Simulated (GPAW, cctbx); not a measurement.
# Bonding in CaI2 as X-rays see it

Aim: compute the bonding part of the density of CaI2, find which reflections carry it, and see how it biases an ordinary refinement.

The structure was built from the CdI2 structure type, with a starting volume within about 10 % of a database entry's, and then relaxed; it need not be the stable form. All numbers below are calculated.

### 1. Find the equilibrium geometry

The density hangs on the geometry, so cell and atoms are relaxed first, with the symmetry held. The cutoff is set higher than for the density because stress converges slowly with plane waves.

Settings: GPAW 26.7.0, PBE, 570 eV, 4×4×2 k-points (along the axes of the calculation cell), Fermi–Dirac width 0.05 eV, BFGS to 0.03 eV/Å.

```text
cell
1.0
     4.466301655    0.000000000    0.000000000
    -2.233150828    3.867930694    0.000000000
     0.000000000    0.000000000    7.244207120
Ca I
1 2
Direct
0.000000000 0.000000000 0.000000000
0.333333333 0.666666667 0.250000000
0.666666667 0.333333333 0.750000000
```

```console
$ OMP_NUM_THREADS=1 gpaw python run.py > gpaw.log
```

```text
BFGS:    0       -9.951146        0.166496
BFGS:    1       -9.952174        0.157000
BFGS:    2       -9.964897        0.125663
BFGS:    3       -9.965657        0.120815
...
BFGS:   12       -9.975192        0.058280
BFGS:   13       -9.976557        0.030344
BFGS:   14       -9.977336        0.003285
cell  4.5540 4.5540 7.7804  90.00 90.00 120.00
volume 139.738 A^3, largest force 0.000 eV/A, largest stress 0.01 GPa
```

After 14 steps the volume has changed by +11.7 % and the energy by -0.026 eV; the largest stress left is 0.01 GPa. It took 4.3 min on 1 core of Intel(R) Xeon(R) Processor @ 2.80GHz (Skylake/Cascade Lake) (shared host), peak memory 0.25 GiB.

Relaxed structure: P-3m1 (no. 164), a = 4.5540 Å, b = 4.5540 Å, c = 7.7804 Å, α = 90.00°, β = 90.00°, γ = 120.00°.

| atom | mult. | x | y | z |
| --- | --- | --- | --- | --- |
| I1 | 2 | 1/3 | 2/3 | 0.2265 |
| Ca1 | 1 | 0 | 0 | 0 |

### 2. The all-electron density

X-rays see the whole electron density, so the PAW density is rebuilt with its core regions. Subtracting spherical free atoms from the same code cancels the cores and leaves the deformation density Δρ, the part due to bonding.

Settings: PBE, 450 eV, 5×5×3 k-points (along the axes of the calculation cell), Fermi–Dirac width 0.05 eV; primitive cell of 3 atoms.

```console
$ OMP_NUM_THREADS=1 gpaw python run.py > gpaw.log
```

```text
|iter:   1|       0s |   -9.790615 | -0.11 |       |
|iter:   2|       1s |   -9.919134 | -1.16 | -1.35 |
|iter:   3|       3s |   -9.972180 | -2.03 | -1.39 |
...
|iter:   9|      11s |   -9.972381c| -5.35 | -3.58 |
|iter:  10|      13s |   -9.972381c| -6.63 | -4.00 |
|iter:  11|      14s |   -9.972381c| -7.60c| -4.39c|
```

```text
grid (48, 48, 80)  electrons 126.000  moved by bonding 0.549 e
deformation density beyond 0.5 A of the nuclei: max 0.083, min -0.041 e/A^3
atom        x       y       z   Voronoi charge  moment
I 1    0.3333  0.6667  0.2265     -0.100       0.00
I 2    0.6667  0.3333  0.7735     -0.100       0.00
Ca3    0.0000  0.0000  0.0000      0.200       0.00
mean inner potential of superposed free atoms 10.645 V
total magnetic moment 0.000 muB
```

Deformation density in a plane through the shortest contact of the I atom at the origin, in 0.01 e/Å³ (clipped at ±99); x from -1.6 to 4.8 Å, y from 2.4 down to -2.4 Å:

```text
  0  -2  -1   4   4  -1  -2   0   2   2   0   0   1   1   0   0
 -1  -2  -1   1   1  -1  -1  -1   1   2   4   5   4   2   0   0
 -1  -1   1   3   3   1   0   0   0   0   2   3   2   0  -1  -1
  0   0   2   5   5   3   2   0  -1  -1   0   1   0  -1  -2  -1
  0   0   2   1   0   1   2   2  -1  -2   0   4   2  -2  -2   0
  0   0   0  -1   .  -3   2   4   1   0   4   .   1   2   0   2
  0   0   1   .   .  -1   3   5   2   2   7   .   .   6   1   3
  0   0   2   0   .  -1   3   4   1   0   4   .   1   2   0   2
  0   0   1   1   1   0   2   1  -1  -2   0   4   2  -1  -1   1
  0   0   0   0   0   0   0   0  -1  -2  -1   1   1  -1  -1   0
  0   0   0   0   0   0   0   0  -1   0   1   3   3   1   0   0
  0   0   0   0   0   0   0   0   0   1   3   5   4   3   1   0
  0   0   0   0   0   0   0   0   0   1   2   0  -1   1   2   1
```

Atoms in or within 0.15 Å of the plane: I (0.0, 0.0), Ca (3.2, 0.0) Å. Dots mark points within about 0.45 Å of a nucleus; large values next to them are atomic features.

I gains most (-0.10 e) and Ca loses most (+0.20 e), as electronegativity suggests. Such charges fall far short of formal ones, since overlapping free atoms already put density on their neighbours. Along the shortest contact from the I atom at the map's origin, I–Ca at 3.17 Å, Δρ is +0.03 e/Å³ at the midpoint and highest, +0.08, 2.57 Å from I (points within 0.5 Å of a nucleus left out): little piles up between the atoms. Point values carry grid noise of about 0.01 e/Å³. The run needed 11 iterations, 23 s.

### 3. Structure factors

The Fourier components of Δρ, added to those of the free atoms, give the static X-ray structure factors; the Mott–Bethe relation turns them into the Fourier components V of the potential that fast electrons feel.

```text
static structure factors of the conventional cell: F in electrons, V (Mott-Bethe) in volts
   h  k  l      d  |F| table  |F| free   |F| DFT   change   |V| free  |V| DFT  change %
   0  0  1  7.7804    33.695    33.753    33.832    0.079     3.670    3.513     -4.3
   1  0  0  3.9439    30.888    30.872    30.935    0.064     1.086    1.053     -3.0
   0  0  2  3.8902    73.935    73.940    73.991    0.050     3.707    3.682     -0.7
   1  0  1  3.5178    70.088    70.108    70.258    0.149     3.446    3.386     -1.8
   1  0 -1  3.5178    88.393    88.454    88.644    0.189     5.903    5.827     -1.3
   1  0  2  2.7696    34.574    34.591    34.545   -0.046     2.361    2.373      0.5
   1  0 -2  2.7696    78.564    78.609    78.802    0.193     4.736    4.687     -1.0
   0  0  3  2.5935    22.207    22.231    22.325    0.094     0.711    0.690     -2.9
   1  1  0  2.2770    95.995    96.054    96.000   -0.055     5.093    5.102      0.2
   1  1  1  2.1853    25.461    25.470    25.467   -0.003     1.587    1.587      0.0
   1  0  3  2.1669    94.091    94.148    94.093   -0.054     4.853    4.861      0.2
   1  0 -3  2.1669    32.469    32.500    32.365   -0.134     1.187    1.208      1.7
   2  0  0  1.9719    26.258    26.278    26.280    0.002     0.857    0.857     -0.0
   1  1  2  1.9651    61.924    61.964    61.841   -0.123     2.463    2.478      0.6
```

The largest X-ray change is +0.19 e on 1 0 -2, 0.2 % of |F|. For electrons V goes as (Z − F)/g², so a change of F counts against Z − F, which is small at low angle and wherever the atoms' terms cancel: |V| of 001 moves by -4.3 % (3.67 to 3.51 V) against +0.2 % in |F|. The last three rows still change by up to 0.13 e; the table stops while the angles are still low. The tabulated Hartree–Fock atoms differ from the free DFT atoms by up to 0.06 e, so the choice of reference atom matters too.

### 4. How cheap can the run be?

Cutoff and k-mesh: one is changed at a time, to find what the result needs.

| run | ΔF 1 0 -2 (e) | ΔF 1 0 -1 (e) | ΔF 101 (e) | q(I) (e) | moved (e) | time |
| --- | --- | --- | --- | --- | --- | --- |
| 450 eV 5×5×3 | +0.193 | +0.189 | +0.149 | -0.100 | 0.549 | 23 s |
| 250 eV 5×5×3 | +0.186 | +0.182 | +0.156 | -0.102 | 0.524 | 23 s |
| 350 eV 5×5×3 | +0.192 | +0.189 | +0.150 | -0.100 | 0.545 | 13 s |
| 750 eV 5×5×3 | +0.193 | +0.190 | +0.149 | -0.100 | 0.552 | 59 s |
| 450 eV 2×2×1 | +0.223 | +0.219 | +0.181 | -0.111 | 0.600 | 21 s |
| 450 eV 3×3×2 | +0.198 | +0.194 | +0.154 | -0.102 | 0.557 | 27 s |

Within 0.01 e of the base on all three: 350 eV 5×5×3, 250 eV 5×5×3, 450 eV 3×3×2 and 750 eV 5×5×3. The largest error, 0.032 e, comes with 450 eV 2×2×1. Times are from shared hosts.

### 5. Refining ordinary atoms against data with bonding

Routine crystallography fits spherical atoms. To see the bias, intensities are simulated from tabulated atoms plus the DFT change ΔF, so that bonding alone can misfit (9182 reflections of the full sphere, merged to the counts below, to 0.4 Å, 1.5 % proportional noise plus counting noise, assumed isotropic U as listed, Δρ smeared by the mean U) and refined with cctbx over different ranges.

| range | data | R1 | GooF | U I1 (true 0.0067) | U Ca1 (true 0.0095) | largest shift (Å) | Δρ max, min (e/Å³) |
| --- | --- | --- | --- | --- | --- | --- | --- |
| all data | 923 | 0.0039 | 0.95 | 0.0067 | 0.0095 | 0.0000 | 0.24, -0.31 |
| low resolution, d > 0.84 | 123 | 0.0033 | 1.11 | 0.0067 | 0.0096 | 0.0001 | 0.12, -0.19 |
| high order, d < 0.75 | 762 | 0.0043 | 0.92 | 0.0067 | 0.0095 | 0.0001 | 0.30, -0.20 |
| occupancies free, d > 0.7 | 197 | 0.0032 | 1.04 | 0.0067 | 0.0098 | 0.0001 | 0.13, -0.19 |

With all data GooF is 0.95, so at this noise the bonding hardly shows; the top residual peak, near noise level, lies 2.89 Å from I and 2.96 Å from I. No U is off by more than 3 s.u. at low resolution. With I1 held at 1 and the scale free, the other occupancies refine to Ca1 1.004(0.002), within three s.u. of full.

### 6. Answer

Bonding moves 0.55 e in the primitive cell of CaI2 and changes the structure factors of the conventional cell in the table above by at most 0.19 e (1 0 -2, 0.2 %), and among reflections above 2 % of the strongest by up to 0.4 % (003). The shortest bond, I–Ca, has Δρ = +0.03 e/Å³ at its midpoint. Within 0.01 e of the base on all three: 350 eV 5×5×3, 250 eV 5×5×3, 450 eV 3×3×2 and 750 eV 5×5×3. The largest error, 0.032 e, comes with 450 eV 2×2×1. With all data GooF is 0.95, so at this noise the bonding hardly shows. Limits: static density, frozen cores, no spin–orbit coupling.

[Outputs are excerpts: Python notices, other lines and further rows are left out; steps that failed or that the build refused (PBEsol, TPSS) are not shown.]

[Logs are printed without paths, hosts, clocks, repeated set-up lines and the standing remarks that a program may print on its own settings, such as how far it seeks lower states.]
